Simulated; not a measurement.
# TaC/SiC/TaN: conductance against the thickness of the layer, part 4 of 6

How fast does the current through TaC/SiC/TaN fall with each added layer? The lower electrode is TaC rock salt(111), the upper one TaN rock salt(111); the barrier is SiC wurtzite(0001) (whole bilayers). In the first transport cell, after relaxation, the nearest pair of electrode and barrier is C–C at 2.93 Å, at a slant, too long for a bond, at the lower face and Ta–C at 2.67 Å, along the normal, at the upper one. A gap without bonds adds to the barrier. All share a net of side 3.09 Å, which strains the lower electrode by -2.5 %, the upper one by -1.1 % and the barrier by +0.0 %, against typed lattice constants near PBE's. The first steps treat the bulk electrodes alone.

PBE DFT, plane waves, PAW files (the session's first sound run).

So far, transmission at the Fermi level (a spin, zone mean): step 5 (transmission over a wide range of energy) 0.140. Also channels of the lower lead: step 5 1.25.

**6. Conductance, atomic planes in the barrier 4, gap between the electrodes 7.35 Å**

Level of this step: PBE DFT, plane waves, PAW files; ballistic transmission by layer matching between semi-infinite leads.

System of this step: TaC/SiC/TaN. The cell holds 34 atoms: 10 C, 15 Ta, 2 Si and 7 N. Its edges and angles: a = 3.090 Å, b = 3.090 Å, c = 57.601 Å, α = 90.0°, β = 90.0°, γ = 120.0°. Regions: left electrode, 15 atoms (8 C and 7 Ta); barrier, 4 atoms (2 C and 2 Si); right electrode, 15 atoms (8 Ta and 7 N). Vacuum lies along c.

The conductance needs T(E) within ten thermal energies of the Fermi level, on steps under 1.5 kT, and a finer mesh (30×30), since the current can rest on few wavevectors.

The input, input.yaml:

```yaml
crystal:
  lattice:
    - [3.09, 0.0, 0.0]
    - [-1.545, 2.6760184977, 0.0]
    - [0.0, 0.0, 57.601121914]
  atoms:
    - { symbol: C, position: [0.66666667, 0.33333333, 0.1215254107] }
    - { symbol: Ta, position: [0.0, 0.0, 0.1443474121] }
    - { symbol: C, position: [0.33333333, 0.66666667, 0.1671694134] }
    - { symbol: Ta, position: [0.66666667, 0.33333333, 0.1899914147] }
    - { symbol: C, position: [0.0, 0.0, 0.212813416] }
    - { symbol: Ta, position: [0.33333333, 0.66666667, 0.2356354173] }
    - { symbol: C, position: [0.66666667, 0.33333333, 0.2584574186] }
    - { symbol: Ta, position: [0.0, 0.0, 0.2812794199] }
    - { symbol: C, position: [0.33333333, 0.66666667, 0.3041014212] }
    - { symbol: Ta, position: [0.66666667, 0.33333333, 0.3269234225] }
    - { symbol: C, position: [0.0, 0.0, 0.3497454238] }
    - { symbol: Ta, position: [0.33333333, 0.66666667, 0.3725674251] }
    - { symbol: C, position: [0.66666667, 0.33333333, 0.3953894264] }
    - { symbol: Ta, position: [0.0, 0.0, 0.4182114277] }
    - { symbol: C, position: [0.33333333, 0.66666667, 0.4367652873] }
    - { symbol: C, position: [0.66666667, 0.33333333, 0.4770494557] }
    - { symbol: Si, position: [0.0, 0.0, 0.4828539301] }
    - { symbol: C, position: [0.0, 0.0, 0.5179821373] }
    - { symbol: Si, position: [0.66666667, 0.33333333, 0.5282952529] }
    - { symbol: Ta, position: [0.0, 0.0, 0.5642870137] }
    - { symbol: "N", position: [0.33333333, 0.66666667, 0.5866149482] }
    - { symbol: Ta, position: [0.66666667, 0.33333333, 0.6090656899] }
    - { symbol: "N", position: [0.0, 0.0, 0.6315164315] }
    - { symbol: Ta, position: [0.33333333, 0.66666667, 0.6539671731] }
    - { symbol: "N", position: [0.66666667, 0.33333333, 0.6764179147] }
    - { symbol: Ta, position: [0.0, 0.0, 0.6988686563] }
    - { symbol: "N", position: [0.33333333, 0.66666667, 0.7213193979] }
    - { symbol: Ta, position: [0.66666667, 0.33333333, 0.7437701396] }
    - { symbol: "N", position: [0.0, 0.0, 0.7662208812] }
    - { symbol: Ta, position: [0.33333333, 0.66666667, 0.7886716228] }
    - { symbol: "N", position: [0.66666667, 0.33333333, 0.8111223644] }
    - { symbol: Ta, position: [0.0, 0.0, 0.833573106] }
    - { symbol: "N", position: [0.33333333, 0.66666667, 0.8560238476] }
    - { symbol: Ta, position: [0.66666667, 0.33333333, 0.8784745893] }
kpoints:
  mp_grid: { grid: [12, 12, 1] }
scf:
  occupations: { method: fermi_dirac, width: 0.1 }
  max_iter: 150
hamiltonian:
  xc: pbe
output:
  transmission:
    kmesh: [30, 30]
    e_range: [-0.26, 0.27]
    de: 0.0375
    leads: [[6, 8], [26, 28]]
```

On the command line:

```console
$ dft run input.yaml --threads 4 --pin off --max-ram 10240MiB --backend cpu --events-out ev --progress --plain --runs-dir out
```

Numbers of over 12 decimals in the logs are rounded to 6 here.

Output:

```text
[...]
Crystal: 34 atoms, lattice volume = 476.298 Å³
Basis set: ecut = 420 eV, 9253 PW (Γ)
Bands: 173, of which v1, the nominal top of the filled ones, is band 139 counted from 1 (138 counted from 0)
Symmetry: 6 space group operations
[...]
k-points: 19 of 144 (time reversal used)
[...]
SCF iter   1: F=—  HF=-155464.884803 eV  |F-HF|=—  |Δ(HF+E_count)|=         —  Δρ=1.75e-2  dr2=1.11e2  ethr=1.77e-3  ⟨swp⟩=8.2  Hψ=15949  notcnv=0  defer=5
[...]
SCF iter  10: F=-155464.030889 eV  HF=-155464.030889 eV  |F-HF|=1.69e-8  |Δ(HF+E_count)|=   1.14e-9  Δρ=1.08e-6  dr2=1.89e-8  ethr=3.60e-11  ⟨swp⟩=2.2  Hψ=5830  notcnv=0
SCF 1 converged in 10 iterations: F = -155464.030889 eV  dr2 = 1.89e-8
[...]
transmission: 422 of 4186 steps passed
transmission: 840 of 4186 steps passed
[...]
transmission: 4186 of 4186 steps passed
SCF converged after 10 iterations
Free energy (F): -155464.030889 eV
[...]
Internal energy: -155463.532081 eV  (E = F + TS)
E sigma→0 (E₀):  -155463.781485 eV
Entropy (-TS):   -0.498808 eV (-14.671 meV/atom)
Fermi energy:    13.617615 eV
[...]
--- Band table (eV; the first three rows and the last of 19) ---
  k-point 0: bands = [... 135 lower, 12.6947, 13.0926, 13.2704, 13.2704, 13.2889, 13.3585, 13.3585, 13.4745, ... 30 higher]
  k-point 1: bands = [... 135 lower, 12.8398, 12.8489, 12.9222, 12.9911, 13.0824, 13.4332, 13.4445, 13.4448, ... 30 higher]
  k-point 2: bands = [... 135 lower, 12.8699, 12.9932, 13.0065, 13.1343, 13.3206, 13.3286, 13.5154, 13.5815, ... 30 higher]
  k-point 18: bands = [... 135 lower, 13.3765, 13.4715, 13.7445, 14.0678, 14.1839, 14.1934, 14.5510, 14.6598, ... 30 higher]
--- Transmission ---
  basis      : 73 plane waves across, 46 finite elements along
  points     : 91, standing for a mesh of 30 x 30
  filling    : by the input's occupations and mesh, since the crystals that have channels conduct as metals do. If one of these is a semiconductor, that mesh has misplaced its level
[...]
filled         : 0.9 meV over the level at which it is neutral
    channels       : 1.220000e0 a spin
    conductance    : 1.1401e15 S/m² at 300 K; may be off by some 0.0 % by where its bands' edges are placed, 3.5 % from the k-mesh, 0.0 % from the distance to neutral
    slowest decay  : 0.1598 /Å at (0.3333, 0.3000)
[...]
filled         : 27.9 meV under the level at which it is neutral
    channels       : 1.773333e0 a spin
[...]
slowest decay  : 0.0320 /Å at (0.3333, 0.3333)
  junction   : crystal 0 to crystal 1, 16.07 to 40.12 Å
    transmission   : 3.152201e-1 a spin
    conductance    : 2.9228e14 S/m² at 300 K (2.9518e14 on every other point, 2.9026e14 on every other energy)
    error estimate : 0.7 % from the energy spacing and 0.1 % from band edges of the leads and from resonances (wavevectors taken as independent; lower de), 5.7 % from the k-mesh, 40.7 % from the steps of its leads' Hamiltonians or their offsets (lay more layers), 2.7 % from the distance to neutral
    resistance     : 2.6827e-3 Ω µm² beyond half of each lead's own
```

Wall time 2.9 min (4 threads of Arm Neoverse V1, shared host); peak memory 2.5 GiB.

Numbers from this step:

| Quantity | Value |
| --- | --- |
| free energy | -155464.0309 eV |
| Fermi energy | 13.62 eV |
| transmission at the Fermi level (a spin, zone mean) | 0.3152 |
| channels of the lower lead | 1.22 |
| channels of the upper lead | 1.773 |
| potential step in the lower lead | 74.7 meV |
| ballistic conductance of the lower lead | 1.14e15 S/m² |
| potential step in the upper lead | 17.3 meV |
| ballistic conductance of the upper lead | 1.67e15 S/m² |
| junction conductance | 2.92e14 S/m² |
| error estimates by source, in the log's order | 0.7, 0.1, 5.7, 40.7, 2.7 % |
| resistance-area product beyond the leads | 0.002683 Ω um² |

One spin. The transmission, zone mean by energy, zero at the Fermi level:

| energy (eV) | transmission, zone mean |
| --- | --- |
| -0.260 | 0.299 |
| -0.223 | 0.283 |
| -0.185 | 0.288 |
| -0.147 | 0.297 |
| -0.110 | 0.326 |
| -0.072 | 0.326 |
| -0.035 | 0.320 |
| 0.003 | 0.315 |
| 0.040 | 0.304 |
| 0.077 | 0.281 |
| 0.115 | 0.254 |
| 0.152 | 0.232 |
| 0.190 | 0.225 |
| 0.228 | 0.204 |
| 0.265 | 0.190 |

One spin. Open channels, zone mean against energy, zero at the Fermi level:

| energy (eV) | lower lead | upper lead |
| --- | --- | --- |
| -0.260 | 1.11 | 1.82 |
| -0.223 | 1.12 | 1.81 |
| -0.185 | 1.13 | 1.82 |
| -0.147 | 1.15 | 1.74 |
| -0.110 | 1.19 | 1.76 |
| -0.072 | 1.19 | 1.77 |
| -0.035 | 1.21 | 1.79 |
| 0.003 | 1.22 | 1.77 |
| 0.040 | 1.23 | 1.78 |
| 0.077 | 1.22 | 1.79 |
| 0.115 | 1.25 | 1.86 |
| 0.152 | 1.25 | 1.86 |
| 0.190 | 1.25 | 1.83 |
| 0.228 | 1.25 | 1.78 |
| 0.265 | 1.25 | 1.78 |

Transmission over k1 and k2. At 0.0025 eV from the Fermi level.

Ten even steps from '0' (0.00) to '9' (0.97), each cell a mean:
```
555422056512245554100765760003
244432233133234444100121103000
123433346236433343200231002310
712333347635743333224831000019
942333334200133333332794101027
972367532100001235763379713308
742225210100000111243135581015
212356100001111000002553130000
222347400001122211000384322211
444333520001256631100153333444
555433232101147864110123233455
555443334100124665210013433344
222222347300011333110001563333
100012237610001111110000176321
730007343233101000000101252232
981233885237642210000123585227
962010369624443332000233344326
781000015832233335532573333321
231210012421233333573474333332
200130003100144443333133234444
420014544500145544221454123455
553107899850145554115799651245
```
Columns: k1 (b1) from -0.5 to 0.467; rows upwards: k2 (b2) from -0.5 to 0.467.

G = 2.9e14 S/m² (1/G = 0.00342 Ω µm²). The largest error estimate is 41 %, from the leads' potential steps. In the worse lead the potential repeats within 75 meV, which the program flags as too much for a lead, so G carries that doubt. By hand, Landauer's formula with T at one energy: G = (e²/h) ΣT / A = 3.874e-5 S × 0.630 / 8.269 Å² = 3.0e14 S/m², with T summed over both spins. The printed value averages T over the Fermi window and is 0.99 times this.

**7. Conductance on a fine mesh, 38 atoms**

System of this step: TaC/SiC/TaN. The cell holds 38 atoms: 12 C, 15 Ta, 4 Si and 7 N. Cell: a = 3.090 Å, b = 3.090 Å, c = 62.638 Å, α = 90.0°, β = 90.0°, γ = 120.0°. Regions: left electrode, 15 atoms (8 C and 7 Ta); barrier, 8 atoms (4 C and 4 Si); right electrode, 15 atoms (8 Ta and 7 N). Vacuum lies along c.

Barrier layers are added or taken out in the middle, and the relaxed faces stay.

The input, input.yaml:

```yaml
crystal:
  lattice:
    - [3.09, 0.0, 0.0]
    - [-1.545, 2.6760184977, 0.0]
    - [0.0, 0.0, 62.6383152884]
  atoms:
    - { symbol: C, position: [0.66666667, 0.33333333, 0.1117526863] }
    - { symbol: Ta, position: [0.0, 0.0, 0.1327394078] }
    - { symbol: C, position: [0.33333333, 0.66666667, 0.1537261294] }
    - { symbol: Ta, position: [0.66666667, 0.33333333, 0.1747128509] }
    - { symbol: C, position: [0.0, 0.0, 0.1956995724] }
    - { symbol: Ta, position: [0.33333333, 0.66666667, 0.2166862939] }
    - { symbol: C, position: [0.66666667, 0.33333333, 0.2376730155] }
    - { symbol: Ta, position: [0.0, 0.0, 0.258659737] }
    - { symbol: C, position: [0.33333333, 0.66666667, 0.2796464585] }
    - { symbol: Ta, position: [0.66666667, 0.33333333, 0.30063318] }
    - { symbol: C, position: [0.0, 0.0, 0.3216199016] }
    - { symbol: Ta, position: [0.33333333, 0.66666667, 0.3426066231] }
    - { symbol: C, position: [0.66666667, 0.33333333, 0.3635933446] }
    - { symbol: Ta, position: [0.0, 0.0, 0.3845800661] }
    - { symbol: C, position: [0.33333333, 0.66666667, 0.4016418776] }
    - { symbol: C, position: [0.66666667, 0.33333333, 0.4386865089] }
    - { symbol: Si, position: [0.0, 0.0, 0.4440242041] }
    - { symbol: C, position: [0.0, 0.0, 0.4763275019] }
    - { symbol: Si, position: [0.66666667, 0.33333333, 0.484895824] }
    - { symbol: C, position: [0.66666667, 0.33333333, 0.5163824864] }
    - { symbol: Si, position: [0.0, 0.0, 0.5253748467] }
    - { symbol: C, position: [0.0, 0.0, 0.5567446292] }
    - { symbol: Si, position: [0.66666667, 0.33333333, 0.5662283936] }
    - { symbol: Ta, position: [0.0, 0.0, 0.5993258004] }
    - { symbol: "N", position: [0.33333333, 0.66666667, 0.6198581866] }
    - { symbol: Ta, position: [0.66666667, 0.33333333, 0.640503504] }
    - { symbol: "N", position: [0.0, 0.0, 0.6611488215] }
    - { symbol: Ta, position: [0.33333333, 0.66666667, 0.681794139] }
    - { symbol: "N", position: [0.66666667, 0.33333333, 0.7024394564] }
    - { symbol: Ta, position: [0.0, 0.0, 0.7230847739] }
    - { symbol: "N", position: [0.33333333, 0.66666667, 0.7437300914] }
    - { symbol: Ta, position: [0.66666667, 0.33333333, 0.7643754089] }
    - { symbol: "N", position: [0.0, 0.0, 0.7850207263] }
    - { symbol: Ta, position: [0.33333333, 0.66666667, 0.8056660438] }
    - { symbol: "N", position: [0.66666667, 0.33333333, 0.8263113613] }
    - { symbol: Ta, position: [0.0, 0.0, 0.8469566787] }
    - { symbol: "N", position: [0.33333333, 0.66666667, 0.8676019962] }
    - { symbol: Ta, position: [0.66666667, 0.33333333, 0.8882473137] }
kpoints:
  mp_grid: { grid: [12, 12, 1] }
scf:
  occupations: { method: fermi_dirac, width: 0.1 }
  max_iter: 150
hamiltonian:
  xc: pbe
output:
  transmission:
    kmesh: [30, 30]
    e_range: [-0.26, 0.27]
    de: 0.0375
    leads: [[6, 8], [30, 32]]
```

Output:

```text
[...]
Crystal: 38 atoms, lattice volume = 517.950 Å³
Basis set: ecut = 420 eV, 10073 PW (Γ)
Bands: 185, of which v1, the nominal top of the filled ones, is band 147 counted from 1 (146 counted from 0)
Symmetry: 6 space group operations
[...]
k-points: 19 of 144 (time reversal used)
[...]
SCF iter   1: F=—  HF=-157238.777827 eV  |F-HF|=—  |Δ(HF+E_count)|=         —  Δρ=1.72e-2  dr2=8.49e1  ethr=1.77e-3  ⟨swp⟩=7.8  Hψ=17351  notcnv=0  defer=9
[...]
SCF iter  10: F=-157237.941481 eV  HF=-157237.941481 eV  |F-HF|=4.07e-8  |Δ(HF+E_count)|=   1.15e-8  Δρ=1.78e-6  dr2=4.99e-8  ethr=3.40e-11  ⟨swp⟩=14.7  Hψ=11541  notcnv=0
SCF 1 converged in 10 iterations: F = -157237.941481 eV  dr2 = 4.99e-8
[...]
transmission: 476 of 4732 steps passed
transmission: 948 of 4732 steps passed
[...]
transmission: 4732 of 4732 steps passed
SCF converged after 10 iterations
Free energy (F): -157237.941481 eV
[...]
Internal energy: -157237.436262 eV  (E = F + TS)
E sigma→0 (E₀):  -157237.688872 eV
Entropy (-TS):   -0.505219 eV (-13.295 meV/atom)
Fermi energy:    13.406294 eV
[...]
--- Band table (eV; the first three rows and the last of 19) ---
  k-point 0: bands = [... 143 lower, 12.6468, 12.8832, 13.0334, 13.0334, 13.1438, 13.1438, 13.1447, 13.2578, ... 34 higher]
  k-point 1: bands = [... 143 lower, 12.6156, 12.6259, 12.7386, 12.7896, 12.9760, 13.2047, 13.2173, 13.3011, ... 34 higher]
  k-point 2: bands = [... 143 lower, 12.7287, 12.7954, 12.8060, 13.0048, 13.0851, 13.2231, 13.3024, 13.4223, ... 34 higher]
  k-point 18: bands = [... 143 lower, 13.1615, 13.2636, 13.5124, 13.6429, 13.9620, 13.9647, 14.2246, 14.4460, ... 34 higher]
--- Transmission ---
  basis      : 73 plane waves across, 52 finite elements along
  points     : 91, standing for a mesh of 30 x 30
[...]
filled         : 0.9 meV over the level at which it is neutral
    channels       : 1.220000e0 a spin
[...]
slowest decay  : 0.1598 /Å at (0.3333, 0.3000)
[...]
filled         : 24.1 meV under the level at which it is neutral
    channels       : 1.773333e0 a spin
[...]
slowest decay  : 0.0334 /Å at (0.3333, 0.3333)
  junction   : crystal 0 to crystal 1, 16.07 to 45.16 Å
    transmission   : 1.047173e-1 a spin
[...]
resistance     : 9.6515e-3 Ω µm² beyond half of each lead's own
```

Elapsed: 3.5 min, on 4 threads; peak memory 2.8 GiB; 13 min of CPU time.

This step gave:

- free energy: -157237.9415 eV
- Fermi energy: 13.41 eV
- transmission at the Fermi level (a spin, zone mean): 0.1047
- potential step in the lower lead: 75.3 meV
- potential step in the upper lead: 14.3 meV
- junction conductance: 9.62e13 S/m²
- error estimates by source, in the log's order: 0.5, 0.6, 6.4, 55, 4.8 %
- resistance-area product beyond the leads: 0.009652 Ω um²

One spin. Table of transmission, zone mean by energy, zero at the Fermi level:

| energy (eV) | transmission, zone mean |
| --- | --- |
| -0.260 | 0.0469 |
| -0.223 | 0.0544 |
| -0.185 | 0.0641 |
| -0.147 | 0.0727 |
| -0.110 | 0.0793 |
| -0.072 | 0.0899 |
| -0.035 | 0.0950 |
| 0.003 | 0.105 |
| 0.040 | 0.109 |
| 0.077 | 0.118 |
| 0.115 | 0.126 |
| 0.152 | 0.137 |
| 0.190 | 0.155 |
| 0.228 | 0.170 |
| 0.265 | 0.171 |

One spin. The open channels, zone mean by energy, zero at the Fermi level:

| energy (eV) | lower lead | upper lead |
| --- | --- | --- |
| -0.260 | 1.11 | 1.82 |
| -0.223 | 1.12 | 1.81 |
| -0.185 | 1.13 | 1.79 |
| -0.147 | 1.15 | 1.74 |
| -0.110 | 1.19 | 1.76 |
| -0.072 | 1.19 | 1.75 |
| -0.035 | 1.21 | 1.8 |
| 0.003 | 1.22 | 1.77 |
| 0.040 | 1.23 | 1.79 |
| 0.077 | 1.22 | 1.8 |
| 0.115 | 1.25 | 1.87 |
| 0.152 | 1.25 | 1.84 |
| 0.190 | 1.25 | 1.80 |
| 0.228 | 1.25 | 1.80 |
| 0.265 | 1.25 | 1.80 |

Transmission over k1 and k2. At 0.0025 eV from the Fermi level.

Values, 12 rows by 16 columns, each cell a mean:
```
0.047 0.045 0.065 0.160 0.212 0.170 0.114 0.050 0.044 0.045 0.018 0.005 0.004 0.004 0.011 0.031
0.076 0.067 0.041 0.085 0.104 0.035 0.111 0.060 0.035 0.066 0.063 0.017 0.004 0.001 0.004 0.008
0.148 0.187 0.115 0.058 0.029 0.001 0.001 0.032 0.035 0.103 0.181 0.147 0.043 0.002 0.004 0.005
0.159 0.150 0.030 0.007 0.014 0.067 0.105 0.113 0.054 0.011 0.020 0.081 0.181 0.057 0.007 0.007
0.053 0.137 0.109 0.015 0.001 0.193 0.548 0.724 0.518 0.171 0.009 0.017 0.165 0.097 0.037 0.031
0.046 0.046 0.041 0.042 0.021 0.172 0.656 0.855 0.809 0.703 0.206 0.032 0.057 0.033 0.040 0.046
0.047 0.046 0.054 0.073 0.058 0.025 0.230 0.714 0.836 0.878 0.448 0.066 0.015 0.072 0.068 0.054
0.054 0.018 0.059 0.162 0.121 0.002 0.005 0.131 0.374 0.468 0.280 0.053 0.000 0.017 0.142 0.138
0.049 0.003 0.004 0.057 0.171 0.114 0.075 0.038 0.032 0.004 0.009 0.020 0.019 0.052 0.119 0.222
0.059 0.004 0.001 0.002 0.030 0.132 0.138 0.059 0.035 0.055 0.004 0.011 0.077 0.046 0.106 0.151
0.031 0.007 0.005 0.003 0.005 0.010 0.035 0.045 0.037 0.092 0.151 0.081 0.181 0.070 0.038 0.047
0.046 0.034 0.035 0.040 0.040 0.050 0.033 0.049 0.045 0.054 0.105 0.167 0.180 0.105 0.044 0.047
```
Columns: k1 (b1) from -0.5 to 0.467; rows upwards: k2 (b2) from -0.5 to 0.467.

G = 9.6e13 S/m² (1/G = 0.0104 Ω µm²), 0.33 times the step before of this kind. The largest error estimate is 55 %, from the leads' potential steps. In the worse lead the potential repeats within 75 meV, which the program flags as too much for a lead, so G carries that doubt.

(Part 4 of 6 ends here.)

[Logs are printed without paths, hosts, clocks, repeated set-up lines and the standing remarks that a program may print on its own settings, such as how far it seeks lower states.]

[Hosts, paths, dates, database ids (printed as entryN), source tags and the programs' standing remarks are cut or masked in the printed files.]
